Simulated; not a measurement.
# H6PbCI3N (CH3NH3PbI3): band gap by G0W0 on PBEsol, part 2 of 2

Wanted: the gap of H6PbCI3N (CH3NH3PbI3) with a many-body correction, and the time that it takes.

PBEsol, then G0W0 on it, plane waves, PAW. Known limits of the many-body steps: finite bands, screening cutoff and k mesh; no spin-orbit coupling in G0W0.

So far. Step 2 (Bands along the symmetry lines): Over mesh and path the gap is 1.669 eV, direct, at k = (0.500, 0.500, 0.500).

The structure was built from a prototype and need not be the compound's stable phase.

In doubt: masses and optical values from hybrid runs of this build are listed as unsure (in some of the runs), which bears on the screening that GW takes from such a start.

## 3. The quasiparticle correction

G0W0 replaces the xc potential by a self-energy built once from the orbitals of the start. Levels are corrected in the window of bands that the input names, at points of the mesh.

This step: G0W0 on PBEsol, plane waves, PAW.

input.yaml

```yaml
crystal:
  lattice:
    - [6.2011612532, 0.0214916833, 0.0032272617]
    - [0.0214916833, 6.2709941061, -0.0028709233]
    - [0.0032272617, -0.0028709233, 6.1090437724]
  atoms:
    - { symbol: C, position: [0.9112110935, 0.9576718953, 0.9996988103] }
    - { symbol: "N", position: [0.126346717, 0.0579547956, 0.0002658709] }
    - { symbol: H, position: [0.9323985377, 0.783606171, 0.9983685453] }
    - { symbol: H, position: [0.2162203099, 1.015149571, 0.8617758637] }
    - { symbol: H, position: [0.823409493, 0.0090650962, 0.8525145161] }
    - { symbol: H, position: [0.118950993, 0.2237687831, 0.0012519658] }
    - { symbol: H, position: [0.8233506839, 0.0072511031, 0.1477688963] }
    - { symbol: H, position: [0.2160093061, 1.0138886177, 0.1381943464] }
    - { symbol: Pb, position: [0.4884799531, 0.4861077303, 0.4999309968] }
    - { symbol: I, position: [0.4222418864, 0.5429610874, -2.66964e-05] }
    - { symbol: I, position: [0.4383537462, -0.0159519279, 0.5001482389] }
    - { symbol: I, position: [-0.0264469183, 0.4177691413, 0.4998244199] }
kpoints:
  mp_grid: { grid: [4, 4, 4] }
hamiltonian:
  xc: pbesol
scf:
  occupations: { method: fixed }
gw:
  n_empty_bands: 799
  ecut_chi: 130.0
  qp_bands: [v4, c4]
  qp_kpoints: band_edges
  screening: { model: contour_deformation }
```

On the command line:

```bash
dft run input.yaml --threads 3 --pin off --max-ram 92160MiB --backend cuda --events-out ev --progress --plain --runs-dir out --devices 1 --max-vram 13GiB  # rebuilt from the run's record
```

Numbers of over 12 decimals in the logs are rounded to 6 here.

The log of the run:

```text
GPUs: using 1 of 1 available (devices: 1).
[...]
GPU FFT provider: cuFFT
GPU libraries: cuBLAS 13.8.2, cuFFT 12.4.0, cuSOLVER 12.3.4
Crystal: 12 atoms, lattice volume = 237.562 Å³
Basis set: ecut = 420 eV, 4641 PW (Γ)
Bands: 52, of which v1, the nominal top of the filled ones, is band 40 counted from 1 (39 counted from 0)
Symmetry: 1 space group operations
[...]
k-points: 36 of 64 (time reversal used)
[...]
GPU buffer pool allocated for 91125 grid points (all kernels)
[...]
SCF iter   1: F=—  HF=-34775.616444 eV  |F-HF|=—  |Δ(HF+E_count)|=         —  Δρ=3.28e-3  dr2=2.00e-2  ethr=1.77e-3  ⟨swp⟩=5.5  Hψ=6676  notcnv=0  defer=339
[...]
SCF iter   7: F=-34775.611637 eV  HF=-34775.611637 eV  |F-HF|=1.70e-7  |Δ(HF+E_count)|=   2.17e-6  Δρ=5.03e-6  dr2=8.87e-8  ethr=1.25e-10  ⟨swp⟩=16.4  Hψ=12594  notcnv=0
SCF 1 converged in 7 iterations: F = -34775.611637 eV  dr2 = 8.87e-8
[...]
NSCF: frozen V_eff on 36 k-points
the band table was solved once the SCF had ended and its energy, with any forces and stress, was formed, with the checks that follow a solve (8865 applications of the Hamiltonian). They found nothing against the state; the energy, forces and stress were not computed again (output.eigenvalues in the input reference)
[...]
G₀W₀ screening: q 1/36
[... further progress lines ...]
SCF converged after 7 iterations
Free energy (F): -34775.611637 eV
[...]
Internal energy: -34775.611637 eV  (E = F + TS)
E sigma→0 (E₀):  -34775.611637 eV
Fermi energy:    3.751363 eV
[...]
--- Band table (eV; the first three rows and the last of 36) ---
  k-point 0: bands = [... 36 lower, 2.4573, 2.5053, 2.6699, 2.7551, 7.2965, 8.1068, 8.1142, 8.5093, ... 8 higher]
  k-point 1: bands = [... 36 lower, 2.4295, 2.5237, 2.6787, 2.7912, 7.5712, 7.7990, 8.1002, 8.7388, ... 8 higher]
  k-point 2: bands = [... 36 lower, 2.4987, 2.6145, 2.6898, 3.1373, 6.3427, 8.0033, 8.6810, 8.8452, ... 8 higher]
  k-point 35: bands = [... 36 lower, 2.7827, 3.0317, 3.0540, 3.7514, 5.4207, 5.5014, 5.7796, 8.1381, ... 8 higher]
--- G₀W₀: contour deformation, 7 samples at zero and on the imaginary axis and 2 off it, 64 q-points, 799 empty bands' worth ---
  eigenvalues of the whole cell's RPA ε∞ on this k-mesh (on a slab, of 1 + 4πα/V) = 6.5535, 6.5576, 6.8336; static W/v taken at q = 0 is 0.150454
  gw.qp_kpoints: band_edges: 21 of 36 stored k-points solved, in 1 pass; an edge of the gap read off the rows below is read off those points alone
    valence top: of the k-points left out ik 12 came nearest to being solved in a further pass, in band 40 (counted from 1, as in the quasiparticle table): it holds the edge there only if its correction is more favourable than any solved in that band by at least 0.512 eV; those differ by 0.396 eV
    conduction bottom: of the k-points left out ik 16 came nearest to being solved in a further pass, in band 41 (counted from 1, as in the quasiparticle table): it holds the edge there only if its correction is more favourable than any solved in that band by at least 0.535 eV; those differ by 0.136 eV
    ik  band        ε_KS         Σx   Σc(E_QP)       V_xc       Z   E_QP_lin       E_QP  E_QP is
     0    37      2.4573   -17.0234     2.0554   -14.0189  0.7387     1.4768     1.5082  root
     0    38      2.5053   -16.9838     2.0166   -14.0388  0.7379     1.5469     1.5769  root
     0    39      2.6699   -17.0092     2.0585   -14.0038  0.7363     1.6911     1.7229  root
     0    40      2.7551   -17.0122     2.0415   -14.0345  0.7355     1.7872     1.8190  root
     0    41      7.2965    -4.7306    -3.5676    -8.6789  0.8029     7.6801     7.6772  root
     0    42      8.1068    -6.2850    -3.8227   -10.3920  0.7631     8.3929     8.3911  root
     0    43      8.1142    -6.2664    -3.8320   -10.4210  0.7664     8.4393     8.4367  root
     0    44      8.5093    -4.2710    -3.6183    -8.1797  0.7915     8.8017     8.7997  root
     2    37      2.4987   -17.2368     2.0552   -14.2293  0.7410     1.5159     1.5464  root
     2    38      2.6145   -16.7978     2.0611   -13.7625  0.7393     1.6066     1.6402  root
     2    39      2.6898   -16.9555     2.0664   -13.9458  0.7344     1.7132     1.7464  root
     2    40      3.1373   -17.4106     1.1542   -15.5664  0.7562     2.4354     2.4474  root
     2    41      6.3427    -9.1840    -3.4910   -13.0162  0.7697     6.6865     6.6839  root
     2    42      8.0033    -7.3179    -3.9041   -11.5303  0.7530     8.3143     8.3117  root
     2    43      8.6810    -4.2781    -3.6616    -8.2716  0.7940     9.0155     9.0128  root
     2    44      8.8452    -4.8086    -3.7493    -8.9537  0.7905     9.2447     9.2409  root
     7    37      2.2253   -16.6370     2.0908   -13.6287  0.7304     1.2722     1.3078  root
     7    38      2.5927   -17.1127     2.0290   -14.1417  0.7392     1.6205     1.6507  root
     7    39      2.6783   -16.9259     2.0637   -13.9071  0.7362     1.6906     1.7232  root
     7    40      3.1076   -17.1603     1.2795   -15.1301  0.7554     2.3420     2.3568  root
     7    41      5.9822    -9.0437    -3.3957   -12.7505  0.7714     6.2955     6.2934  root
     7    42      8.0066    -4.9390    -3.6892    -9.0486  0.7924     8.4308     8.4270  root
     7    43      8.4272    -7.4541    -4.0225   -11.8047  0.7528     8.7585     8.7553  root
     7    44      8.8035    -6.2728    -3.9761   -10.7287  0.7730     9.2908     9.2834  root
     8    37      2.3507   -16.8135     2.1385   -13.7252  0.7334     1.3664     1.4008  root
     8    38      2.4842   -17.1118     1.8916   -14.3105  0.7444     1.5478     1.5745  root
     8    39      2.7109   -16.9769     1.9909   -14.0444  0.7393     1.7388     1.7693  root
     8    40      3.1857   -17.1138     1.1955   -15.1823  0.7572     2.4361     2.4498  root
     8    41      5.8175    -9.1151    -3.3216   -12.7306  0.7736     6.1133     6.1115  root
     8    42      7.4688    -9.0471    -3.8198   -13.2125  0.7507     7.8186     7.8144  root
     8    43      8.3547    -5.4381    -3.8313    -9.7293  0.7858     8.8200     8.8146  root
     8    44      8.7307    -6.4629    -4.0487   -10.9981  0.7672     9.2256     9.2172  root
     9    37      2.2942   -16.3350     2.0943   -13.2922  0.7328     1.3093     1.3458  root
     9    38      2.6224   -17.1841     1.8236   -14.5022  0.7410     1.7391     1.7642  root
     9    39      2.8598   -17.4157     1.9215   -14.5401  0.7473     1.8781     1.9058  root
     9    40      3.3836   -16.9207     0.7634   -15.5480  0.7639     2.7661     2.7742  root
     9    41      5.7810    -9.1770    -3.2936   -12.7511  0.7744     6.0631     6.0615  root
     9    42      5.9660    -8.9670    -3.3632   -12.6403  0.7750     6.2780     6.2761  root
     9    43      8.5872    -5.3120    -3.9181    -9.7925  0.7893     9.1567     9.1496  root
     9    44      8.6579    -8.5324    -4.2055   -13.0830  0.7343     9.0101     9.0030  root
[...]
34    41      5.6135    -9.0531    -3.2478   -12.5784  0.7772     5.8924     5.8909  root
    34    42      5.6835    -8.8954    -3.2439   -12.4273  0.7782     5.9731     5.9716  root
    34    43      7.3486    -9.0135    -3.7609   -13.1084  0.7540     7.6861     7.6827  root
    34    44      8.3613    -4.5732    -3.7456    -8.7893  0.7945     8.8367     8.8317  root
    35    37      2.7827   -17.3102     1.9096   -14.4566  0.7466     1.8114     1.8387  root
    35    38      3.0317   -17.2579     1.9376   -14.3667  0.7433     2.0491     2.0782  root
    35    39      3.0540   -17.3145     1.8998   -14.4824  0.7435     2.0940     2.1217  root
    35    40      3.7514   -16.6826     0.4476   -15.6951  0.7686     3.2058     3.2115  root
    35    41      5.4207    -8.8242    -3.2194   -12.3172  0.7795     5.6957     5.6944  root
    35    42      5.5014    -8.5868    -3.2715   -12.1589  0.7810     5.8037     5.8021  root
    35    43      5.7796    -8.9756    -3.2510   -12.5051  0.7780     6.0596     6.0581  root
    35    44      8.1381    -4.6060    -3.6858    -8.7559  0.7970     8.6067     8.6022  root
```

Wall time 6 min (1 × NVIDIA H100 80GB HBM3 (shared by 6 runs) with 3 threads of AMD EPYC 7R13 (Zen 3), shared host); peak memory 7.5 GiB; 9.7 min of CPU time.

This step gave:

- bands summed: 839
- RPA ε∞ on this mesh (eigenvalues): 6.554, 6.558, 6.834
- plane waves in the screening matrix: 783
- q-points in the mesh: 64
- G0W0 gap over the corrected points: 2.483 eV
- k of the valence top: -0.5, -0.5, -0.5
- k of the conduction bottom: -0.5, -0.5, -0.5
- starting gap on the mesh: 1.669 eV
- Z at the valence top: 0.7686
- Z at the conduction bottom: 0.7795
- least direct G0W0 gap over the corrected points: 2.483 eV

Over 21 of 36 irreducible mesh points the G0W0 gap is 2.483 eV, direct, at k = (-0.500, -0.500, -0.500). The PBEsol gap of this run on the mesh is 1.669 eV. The two states that bound the G0W0 gap lie that far apart at the start, so the correction of the gap is 2.483 − 1.669 = +0.814 eV.

Labels follow the order of the start: v1 is the top filled band, c1 the lowest empty one; levels that stay degenerate share a row, the window can cut a multiplet, doubted levels are not marked in this list, bands outside the window were not corrected, and the list may be a part of the corrected levels. Levels before and after the correction, in eV, zero at the valence-band top of each column:

```
           conduction bottom  valence top
Kohn-Sham               1.67         0.00
     G0W0               2.48         0.00
```

```
                         level  occupation  energy (eV)
Kohn-Sham  (-0.5 -0.5 -0.5) v4           2       -0.969
Kohn-Sham  (-0.5 -0.5 -0.5) v3           2       -0.720
Kohn-Sham  (-0.5 -0.5 -0.5) v2           2       -0.697
Kohn-Sham  (-0.5 -0.5 -0.5) v1           2        0.000
Kohn-Sham  (-0.5 -0.5 -0.5) c1           0        1.669
Kohn-Sham  (-0.5 -0.5 -0.5) c2           0        1.750
Kohn-Sham  (-0.5 -0.5 -0.5) c3           0        2.028
Kohn-Sham  (-0.5 -0.5 -0.5) c4           0        4.387
     G0W0  (-0.5 -0.5 -0.5) v4           2       -1.373
     G0W0  (-0.5 -0.5 -0.5) v3           2       -1.133
     G0W0  (-0.5 -0.5 -0.5) v2           2       -1.090
     G0W0  (-0.5 -0.5 -0.5) v1           2        0.000
     G0W0  (-0.5 -0.5 -0.5) c1           0        2.483
     G0W0  (-0.5 -0.5 -0.5) c2           0        2.591
     G0W0  (-0.5 -0.5 -0.5) c3           0        2.847
     G0W0  (-0.5 -0.5 -0.5) c4           0        5.391
```

The parts of the quasiparticle energy for the two states that bound the G0W0 gap, in eV on the run's own scale (QP = start + Σx + Σc − Vxc, with Σc at the quasiparticle energy):

```
             edge                         k  band  start       Σx      Σc      Vxc      Z     QP
      valence top  (-0.500, -0.500, -0.500)    40  3.751  −16.683   0.448  −15.695  0.769  3.212
conduction bottom  (-0.500, -0.500, -0.500)    41  5.421   −8.824  −3.219  −12.317  0.779  5.694
```

## 4. Spin-orbit coupling

This run has two-component orbitals with spin-orbit coupling.

This step: DFT, PBEsol with spin-orbit coupling, plane waves, PAW.

input.yaml: that of step 3 with these lines changed.

```diff
@@ -20,2 +20,5 @@
   mp_grid: { grid: [4, 4, 4] }
+  band_path:
+    path: [[0.0, 0.0, 0.0], [0.5, 0.0, 0.0], [0.5, 0.5, 0.0], [0.5, 0.5, 0.5]]
+    npoints: 1
 hamiltonian:
@@ -24,7 +27,11 @@
   occupations: { method: fixed }
-gw:
-  n_empty_bands: 799
-  ecut_chi: 130.0
-  qp_bands: [v4, c4]
-  qp_kpoints: band_edges
-  screening: { model: contour_deformation }
+  n_extra_bands: 16
+magnetization:
+  noncollinear: true
+  spin_orbit: true
+output:
+  eigenvalues: true
+  write_density: true
+  write_potential: true
+  elf: true
+  volumetric_format: npy
```

The log of the run:

```text
[...]
GPUs: using 1 of 1 available (devices: 1).
[...]
non-collinear run that drives no moment, with spin-orbit: no starting moment large enough to seed its density (crystal.atoms[].spin), no starting occupations that ask for one, no magnetisation constraint and no magnetic field, so the semilocal B_xc is pinned to zero
[...]
GPU FFT provider: cuFFT
GPU libraries: cuBLAS 13.8.2, cuFFT 12.4.0, cuSOLVER 12.3.4
Crystal: 12 atoms, lattice volume = 237.562 Å³
Basis set: ecut = 420 eV, 4641 PW (Γ)
Bands: 96, of which v1, the nominal top of the filled ones, is band 80 counted from 1 (79 counted from 0)
Symmetry: 1 space group operations + 1 with time reversal
[...]
k-points: 36 of 64 (time reversal used)
Projection manifold: j_resolved (fully-relativistic pseudo-atomic orbitals)
[...]
GPU buffer pool allocated for 91125 grid points (all kernels)
[...]
SCF iter   1: F=—  HF=-34824.476098 eV  |F-HF|=—  |Δ(HF+E_count)|=         —  Δρ=5.80e-2  dr2=7.45e0  dr2_m=0.00e0 (ungated)  ethr=3.10e-3  |M|=0.00e0 ∫|m|=0.00e0 μB  |m|>n=0.0e0 m-floor=0.0e0 τ_xc=0.0e0  β_m=0.30  ⟨swp⟩=6.5  Hψ=14762  notcnv=0  defer=422
[...]
spin=Noncollinear: Resta preconditioning applied to the charge; magnetization (m_x, m_y, m_z) channels mix plain (no charge-response kernel on spin).
SCF iter   2: F=—  HF=-34823.033414 eV  |F-HF|=—  |Δ(HF+E_count)|=    1.44e0  Δρ=3.79e-2  dr2=2.93e0  dr2_m=0.00e0 (ungated)  ethr=3.10e-3  |M|=0.00e0 ∫|m|=0.00e0 μB  |m|>n=0.0e0 m-floor=0.0e0 τ_xc=0.0e0  β_m=0.54  ⟨swp⟩=2.4  Hψ=5587  notcnv=0  defer=419
[...]
SCF iter   9: F=-34822.151480 eV  HF=-34822.151480 eV  |F-HF|=4.93e-8  |Δ(HF+E_count)|=   1.08e-6  Δρ=4.55e-6  dr2=7.34e-8  dr2_m=0.00e0 (ungated)  ethr=1.25e-10  |M|=0.00e0 ∫|m|=0.00e0 μB  |m|>n=0.0e0 m-floor=0.0e0 τ_xc=0.0e0  ⟨swp⟩=22.2  Hψ=24136  notcnv=0
SCF 1 converged in 9 iterations: F = -34822.151480 eV  dr2 = 7.34e-8
[...]
concurrent solve slots: 2 of 3 are kept, ahead of what memory takes: no pass of the eigensolver takes more rounds on 2
[...]
SCF converged after 9 iterations
Magnetization: |M| = 0.0000 μB,  M = (+0.0000, +0.0000, +0.0000) μB
Absolute magnetization: 0.0000 μB (∫|m|)
  site 0: m = (+0.0000, +0.0000, +0.0000) μB, |m| = 0.0000 μB  (R = 0.45 Å)
  site 1: m = (+0.0000, +0.0000, +0.0000) μB, |m| = 0.0000 μB  (R = 0.43 Å)
  site 2: m = (+0.0000, +0.0000, +0.0000) μB, |m| = 0.0000 μB  (R = 0.45 Å)
  site 3: m = (+0.0000, +0.0000, +0.0000) μB, |m| = 0.0000 μB  (R = 0.43 Å)
  site 4: m = (+0.0000, +0.0000, +0.0000) μB, |m| = 0.0000 μB  (R = 0.45 Å)
  site 5: m = (+0.0000, +0.0000, +0.0000) μB, |m| = 0.0000 μB  (R = 0.43 Å)
  site 6: m = (+0.0000, +0.0000, +0.0000) μB, |m| = 0.0000 μB  (R = 0.45 Å)
  site 7: m = (+0.0000, +0.0000, +0.0000) μB, |m| = 0.0000 μB  (R = 0.43 Å)
  site 8: m = (+0.0000, +0.0000, +0.0000) μB, |m| = 0.0000 μB  (R = 1.25 Å)
  site 9: m = (+0.0000, +0.0000, +0.0000) μB, |m| = 0.0000 μB  (R = 1.14 Å)
  site 10: m = (+0.0000, +0.0000, +0.0000) μB, |m| = 0.0000 μB  (R = 1.08 Å)
  site 11: m = (+0.0000, +0.0000, +0.0000) μB, |m| = 0.0000 μB  (R = 1.25 Å)
Free energy (F): -34822.151480 eV
[...]
Internal energy: -34822.151480 eV  (E = F + TS)
E sigma→0 (E₀):  -34822.151480 eV
Fermi energy:    3.888584 eV
[...]
--- Band table (eV; the first three rows and the last of 36) ---
  k-point 0: bands = [... 76 lower, 2.8430, 2.8430, 3.0063, 3.0063, 7.2645, 7.2645, 7.6625, 7.6625, ... 12 higher]
  k-point 1: bands = [... 76 lower, 2.7672, 2.8673, 2.9505, 3.0620, 7.0333, 7.3692, 7.7584, 7.8469, ... 12 higher]
  k-point 2: bands = [... 76 lower, 2.8716, 2.8716, 3.2710, 3.2710, 6.1262, 6.1262, 8.0180, 8.0180, ... 12 higher]
  k-point 35: bands = [... 76 lower, 3.2613, 3.2613, 3.8886, 3.8886, 4.6277, 4.6277, 5.9273, 5.9273, ... 12 higher]
```

Elapsed: 13 s, on 1 × NVIDIA H100 80GB HBM3 (shared by 6 runs) with 3 threads; peak memory 1.6 GiB; 29 s of CPU time.

Numbers from this step:

```
gap                  : 0.7391 eV
valence top at       : R
conduction bottom at : R
least direct gap     : 0.7391 eV
```

Over mesh and listed points the gap is 0.739 eV, direct, at k = (0.500, 0.500, 0.500). PBEsol+SOC against PBEsol: 0.739 − 1.669 = −0.930 eV, with the same mesh, set of files (read in its fully relativistic form for the spin-orbit run) and cutoff, and both edges at the same k points. The spin-orbit run sees mesh and listed points alone, so its gap is an upper bound: the coupling can move an edge off these points, the more so as this crystal has no centre of inversion, and the change over the zone, its sign included where it is small, is not known.

## 5. Side by side

Each gap is the least one over the points named; times are wall times on shared hosts, not benchmarks. A G0W0 time includes the run's own self-consistent start. Runs with listed points see these and the mesh alone, so an edge that moves elsewhere is missed. Rows marked * are further runs, not shown as steps, whose inputs differ from the G0W0 step on the same start in the columns given; solver thresholds can differ too. Symmetry makes (0.500, 0.500, 0.500) and (-0.500, -0.500, -0.500) one point.

```
       level   mesh       files, cutoff  bands summed, screening                            points  gap (eV)               valence top         conduction bottom  least direct gap (eV)   time
      PBEsol  4×4×4  soft_2 PAW, 420 eV                        -                     mesh and path     1.669     (0.500, 0.500, 0.500)     (0.500, 0.500, 0.500)                  1.669  8.2 s
  PBEsol+SOC  4×4×4  soft_2 PAW, 420 eV                        -            mesh and listed points     0.739     (0.500, 0.500, 0.500)     (0.500, 0.500, 0.500)                  0.739   13 s
G0W0@PBEsol*  4×4×4  soft_2 PAW, 420 eV               242, 52 eV  21 of 36 irreducible mesh points     2.317  (-0.500, -0.500, -0.500)  (-0.500, -0.500, -0.500)                  2.317   98 s
 G0W0@PBEsol  4×4×4  soft_2 PAW, 420 eV              839, 130 eV  21 of 36 irreducible mesh points     2.483  (-0.500, -0.500, -0.500)  (-0.500, -0.500, -0.500)                  2.483  6 min
```

## 6. Results

| Item | Value |
| --- | --- |
| PBEsol gap over mesh and path | 1.669 eV, direct, at k = (0.500, 0.500, 0.500) |
| G0W0@PBEsol gap over 21 of 36 irreducible mesh points | 2.483 eV, direct, at k = (-0.500, -0.500, -0.500) |
| PBEsol+SOC gap over mesh and listed points | 0.739 eV |
| GW settings | 4×4×4 mesh, 799 empty bands, screening to 130 eV |
| known limits | finite bands, screening cutoff and k mesh; no spin-orbit coupling in G0W0 |

In words: Over 21 of 36 irreducible mesh points the G0W0 gap is 2.483 eV, direct, at k = (-0.500, -0.500, -0.500). The PBEsol gap of this run on the mesh is 1.669 eV. The two states that bound the G0W0 gap lie that far apart at the start, so the correction of the gap is 2.483 − 1.669 = +0.814 eV. The valence state moves by 3.212 − 3.751 = −0.539 eV and the conduction state by 5.694 − 5.421 = +0.273 eV, on the run's own scale; with 242 bands the edge states move by −0.014 and +0.633 eV, so the split between the edges depends on the bands and cutoff. Both edges that PBEsol shows over mesh and path lie at k points where levels were corrected. Levels at other points were not corrected, so a lower G0W0 gap elsewhere in the zone is not ruled out. From 242 bands and 52 eV to 839 bands and 130 eV the gap moves by 2.483 − 2.317 = +0.166 eV; bands and screening cutoff rise together, so their parts are not told apart. Two runs can't test a law of convergence, so the limit is not known. G0W0 on other starts in this series, not shown as steps and not all at these settings: 2.704 eV on HSE06 (4×4×4, soft_2 PAW, 411 bands, 78 eV). PBEsol+SOC against PBEsol: 0.739 − 1.669 = −0.930 eV, with the same mesh, set of files (read in its fully relativistic form for the spin-orbit run) and cutoff, and both edges at the same k points. The spin-orbit run sees mesh and listed points alone, so its gap is an upper bound: the coupling can move an edge off these points, the more so as this crystal has no centre of inversion, and the change over the zone, its sign included where it is small, is not known. What spin-orbit coupling does to the G0W0 levels was not computed, so no sum with the G0W0 gap is formed. The G0W0 runs are scalar-relativistic. No pair of G0W0 runs that differ in the mesh alone is shown (4×4×4 is a supercell whose nearest images lie 24 Å apart), so the error from the mesh is not known here. G0W0 is shown with one set of atomic data (soft_2 PAW), so the error from the files is not known here.

[Paths, hosts, dates, memory and timing lines, banners, echoed tables and standing remarks are left out of the program output.]

[Logs are printed without paths, hosts, clocks, repeated set-up lines and the standing remarks that a program may print on its own settings, such as how far it seeks lower states.]

[Runs of the session that timed out or met a known fault of the program may be left out.]

[Cells called generated may have been cut or substituted from an entry of the Crystallography Open Database or the Materials Project.]

[Hosts, paths, dates, database ids (printed as entryN), source tags and the programs' standing remarks are cut or masked in the printed files.]

[Where an RPA ε∞ is given, it is that of the G0W0 mesh and is not shown converged in it. Names of k-points follow the symmetry that the program found, which can be lower than the space group named. Band edges on a path are those of the sampled points; other points can move an edge, and change direct to indirect where valleys lie close.]

[Hybrid gaps are those of their k-mesh and are not shown converged in it.]
